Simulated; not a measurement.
# Interface layers in Zr/WSe2/Zr, part 3 of 3

What does a monolayer at the interface do to tunnelling in Zr/WSe2/Zr? Both electrodes are Zr hcp(0001); the barrier is WSe2 3R layers (two layers in the relaxed core). In the first transport cell, after relaxation, the nearest pair of electrode and barrier is Zr–Se at 2.79 Å, along the normal, at the lower face and Zr–Se at 2.79 Å, along the normal, at the upper one. Added layers are forced onto the same net, whatever their own spacing. All share a net of side 3.3 Å, which strains the lower electrode by +2.2 % and the barrier by +0.0 %, against typed lattice constants near PBE's. The first steps treat the bulk electrodes alone.

PBE+D3(BJ) DFT, plane waves, PAW files (the session's first sound run).

So far, transmission at the Fermi level (a spin, zone mean): step 4 (T(E) of the junction, inserted clean, atomic planes in the barrier 6) 0.00836; step 5 (conductance on a fine mesh, inserted clean, atomic planes in the barrier 6) 0.0109; step 7 (transmission over a wide range of energy, inserted 1 monolayer of Cu at the …) 0.00118; step 8 (conductance on a fine mesh, inserted 1 monolayer of Cu at the left face, gap …) 0.00149.

## Step 10: T(E) of the junction, inserted 1 monolayer of Al at the left face, gap between the electrodes 17.31 Å

This step: PBE DFT, plane waves, PAW files; ballistic transmission by layer matching between semi-infinite leads.

System of this step: Zr/1 monolayer of Al/WSe2/Zr. The cell holds 29 atoms: 22 Zr, 1 Al, 4 Se and 2 W. Its edges and angles: a = 3.300 Å, b = 3.300 Å, c = 81.034 Å, α = 90.0°, β = 90.0°, γ = 120.0°. Regions: left electrode, 11 atoms (11 Zr); barrier, 7 atoms (1 Al, 4 Se and 2 W); right electrode, 11 atoms (11 Zr). Vacuum lies along c.

The input, input.yaml:

```yaml
crystal:
  lattice:
    - [3.3, 0.0, 0.0]
    - [-1.65, 2.8578838325, 0.0]
    - [0.0, 0.0, 81.034045319]
  atoms:
    - { symbol: Zr, position: [0.0, 0.0, 0.086383445] }
    - { symbol: Zr, position: [0.33333333, 0.66666667, 0.1170938302] }
    - { symbol: Zr, position: [0.0, 0.0, 0.1478042154] }
    - { symbol: Zr, position: [0.33333333, 0.66666667, 0.1785146006] }
    - { symbol: Zr, position: [0.0, 0.0, 0.2092249858] }
    - { symbol: Zr, position: [0.33333333, 0.66666667, 0.239935371] }
    - { symbol: Zr, position: [0.0, 0.0, 0.2706457561] }
    - { symbol: Zr, position: [0.33333333, 0.66666667, 0.3013561413] }
[... 17 atom lines left out ...]
    - { symbol: Zr, position: [0.33333333, 0.66666667, 0.8214853994] }
    - { symbol: Zr, position: [0.0, 0.0, 0.8521957846] }
    - { symbol: Zr, position: [0.33333333, 0.66666667, 0.8829061698] }
    - { symbol: Zr, position: [0.0, 0.0, 0.913616555] }
kpoints:
  mp_grid: { grid: [12, 12, 1] }
scf:
  occupations: { method: fermi_dirac, width: 0.1 }
  max_iter: 150
hamiltonian:
  xc: pbe
output:
  transmission:
    kmesh: [12, 12]
    e_range: [-2.5, 2.5]
    de: 0.1
    leads: [[4, 6], [23, 25]]
  dos: { projected: true, e_range: [-6, 5], de: 0.05 }
  write_potential: true
  write_density: true
  volumetric_format: npy
```

Started as:

```console
$ dft run input.yaml --threads 4 --pin off --max-ram 12288MiB --backend cpu --events-out ev --progress --plain --runs-dir out
```

Run time: 5.2 min. Hardware: 4 threads of Arm Neoverse V2, shared host; peak memory 5.4 GiB.

At the Fermi level the transmission is 0.0037, as a zone mean for one spin on this coarse mesh. In the worse lead the potential repeats within 31 meV, which the program flags as too much for a lead, so G carries that doubt.

## Step 11: Conductance on a fine mesh, inserted 1 monolayer of Al at the left face, gap between the electrodes 17.31 Å

input.yaml, as its differences from that of step 10:

```diff
@@ -44,9 +44,5 @@
   transmission:
-    kmesh: [12, 12]
-    e_range: [-2.5, 2.5]
-    de: 0.1
+    kmesh: [30, 30]
+    e_range: [-0.26, 0.27]
+    de: 0.0375
     leads: [[4, 6], [23, 25]]
-  dos: { projected: true, e_range: [-6, 5], de: 0.05 }
-  write_potential: true
-  write_density: true
-  volumetric_format: npy
```

The job ended after 8 min (4 threads; peak memory 4.6 GiB).

One spin. Transmission, zone mean against energy, zero at the Fermi level:

```tsv
energy (eV)	transmission, zone mean
-0.260	0.00195
-0.223	0.00281
-0.185	0.00282
-0.147	0.00101
-0.110	7.9e-4
-0.072	0.00127
-0.035	0.00183
0.003	0.00204
0.040	0.00270
0.077	0.00373
0.115	0.00510
0.152	0.00939
0.190	0.0129
0.228	0.0213
0.265	0.0315
```

G = 2.0e12 S/m² (1/G = 0.489 Ω µm²), 0.21 times the clean junction, a change inside the error estimates. Apart from band edges and resonances, the largest error estimate is 74 %, from the leads' potential steps. For edges and narrow resonances that could lie between the energies solved the program puts 145 %, while dropping every other energy moves G by 1.8 %. In the worse lead the potential repeats within 31 meV, which the program flags as too much for a lead, so G carries that doubt.

## Step 12: The runs side by side

This step: Conductance with and without an inserted layer.

No new run: the results side by side.

Ladder, by row:

```tsv
level	run	G (S/m²)	resistance beyond half of each lead's own (Ω µm²)	core seconds
clean	converged	9.76e12	0.1006	1488
1 monolayer of Cu at the left face	converged	-	-	1621
1 monolayer of Al at the left face	converged	2.05e12	0.4869	1467
```

## Step 13: The same cell, other settings

This step: PBE DFT, plane waves, PAW files; ballistic transmission by layer matching between semi-infinite leads; changed: output.transmission.e_range = [1, -1].

System of this step: Zr/WSe2/Zr. The cell holds 28 atoms: 22 Zr, 4 Se and 2 W. Its edges and angles: a = 3.300 Å, b = 3.300 Å, c = 78.985 Å, α = 90.0°, β = 90.0°, γ = 120.0°. Regions: left electrode, 11 atoms (11 Zr); barrier, 6 atoms (4 Se and 2 W); right electrode, 11 atoms (11 Zr). Vacuum lies along c.

This run repeats an earlier one, its twin (the spectrum run, 6 atomic planes between the electrodes, clean), with one setting changed (output.transmission.e_range; files written aside). The setting was drawn as a possible misstep, on purpose. Where the input is shown as a difference, that is against the step before, not the twin.

The input, input.yaml:

```yaml
crystal:
  lattice:
    - [3.3, 0.0, 0.0]
    - [-1.65, 2.8578838325, 0.0]
    - [0.0, 0.0, 78.9854917698]
  atoms:
    - { symbol: Zr, position: [0.0, 0.0, 0.0886238706] }
    - { symbol: Zr, position: [0.33333333, 0.66666667, 0.1201307548] }
    - { symbol: Zr, position: [0.0, 0.0, 0.151637639] }
    - { symbol: Zr, position: [0.33333333, 0.66666667, 0.1831445233] }
    - { symbol: Zr, position: [0.0, 0.0, 0.2146514075] }
    - { symbol: Zr, position: [0.33333333, 0.66666667, 0.2461582917] }
    - { symbol: Zr, position: [0.0, 0.0, 0.2776651759] }
    - { symbol: Zr, position: [0.33333333, 0.66666667, 0.3091720602] }
[... 16 atom lines left out ...]
    - { symbol: Zr, position: [0.0, 0.0, 0.8168554767] }
    - { symbol: Zr, position: [0.66666667, 0.33333333, 0.848362361] }
    - { symbol: Zr, position: [0.0, 0.0, 0.8798692452] }
    - { symbol: Zr, position: [0.66666667, 0.33333333, 0.9113761294] }
kpoints:
  mp_grid: { grid: [12, 12, 1] }
scf:
  occupations: { method: fermi_dirac, width: 0.1 }
  max_iter: 150
hamiltonian:
  xc: pbe
output:
  transmission:
    kmesh: [12, 12]
    e_range: [1, -1]
    de: 0.1
    leads: [[4, 6], [22, 24]]
  dos: { projected: true, e_range: [-6, 5], de: 0.05 }
  write_potential: true
  write_density: true
  volumetric_format: npy
```

The job ended after 0.05 s (4 threads; peak memory 0.09 GiB).

The input was rejected at the start.

The program's message: “Error: invalid value for `output.transmission.e_range`: [1, -1] eV must be finite with min < max”

The change that led to it: output.transmission.e_range = [1, -1].

## Step 14: Outcome

- conductance, clean: 9.8e12 S/m²
- conductance, 1 monolayer of Al at the left face: 2.0e12 S/m²

In words: With 1 monolayer of Al at the left face the conductance is 0.21 times that of the clean junction, a change inside the error estimates. For band edges and narrow resonances between the energies solved the program's estimate reaches 145 %, so such features can't be ruled out. The program's largest other error estimate on these conductances is 663 %, from the leads' potential steps, in the run that gave 9.8e12 S/m², so that value may be off by a large factor, and what is derived from it shares the doubt. In 2 of these 2 runs a lead's potential steps by more than 25 meV, which the program flags as too much. No spin-orbit coupling, phonons, disorder or image charges enter; the interfaces are ordered, one cell wide and lattice-matched by strain. Semilocal gaps are too small, which can bring a band edge of the barrier nearer to the Fermi level than it is.

[Logs are printed without paths, hosts, clocks, repeated set-up lines and the standing remarks that a program may print on its own settings, such as how far it seeks lower states.]

[Hosts, paths, dates, database ids (printed as entryN), source tags and the programs' standing remarks are cut or masked in the printed files.]
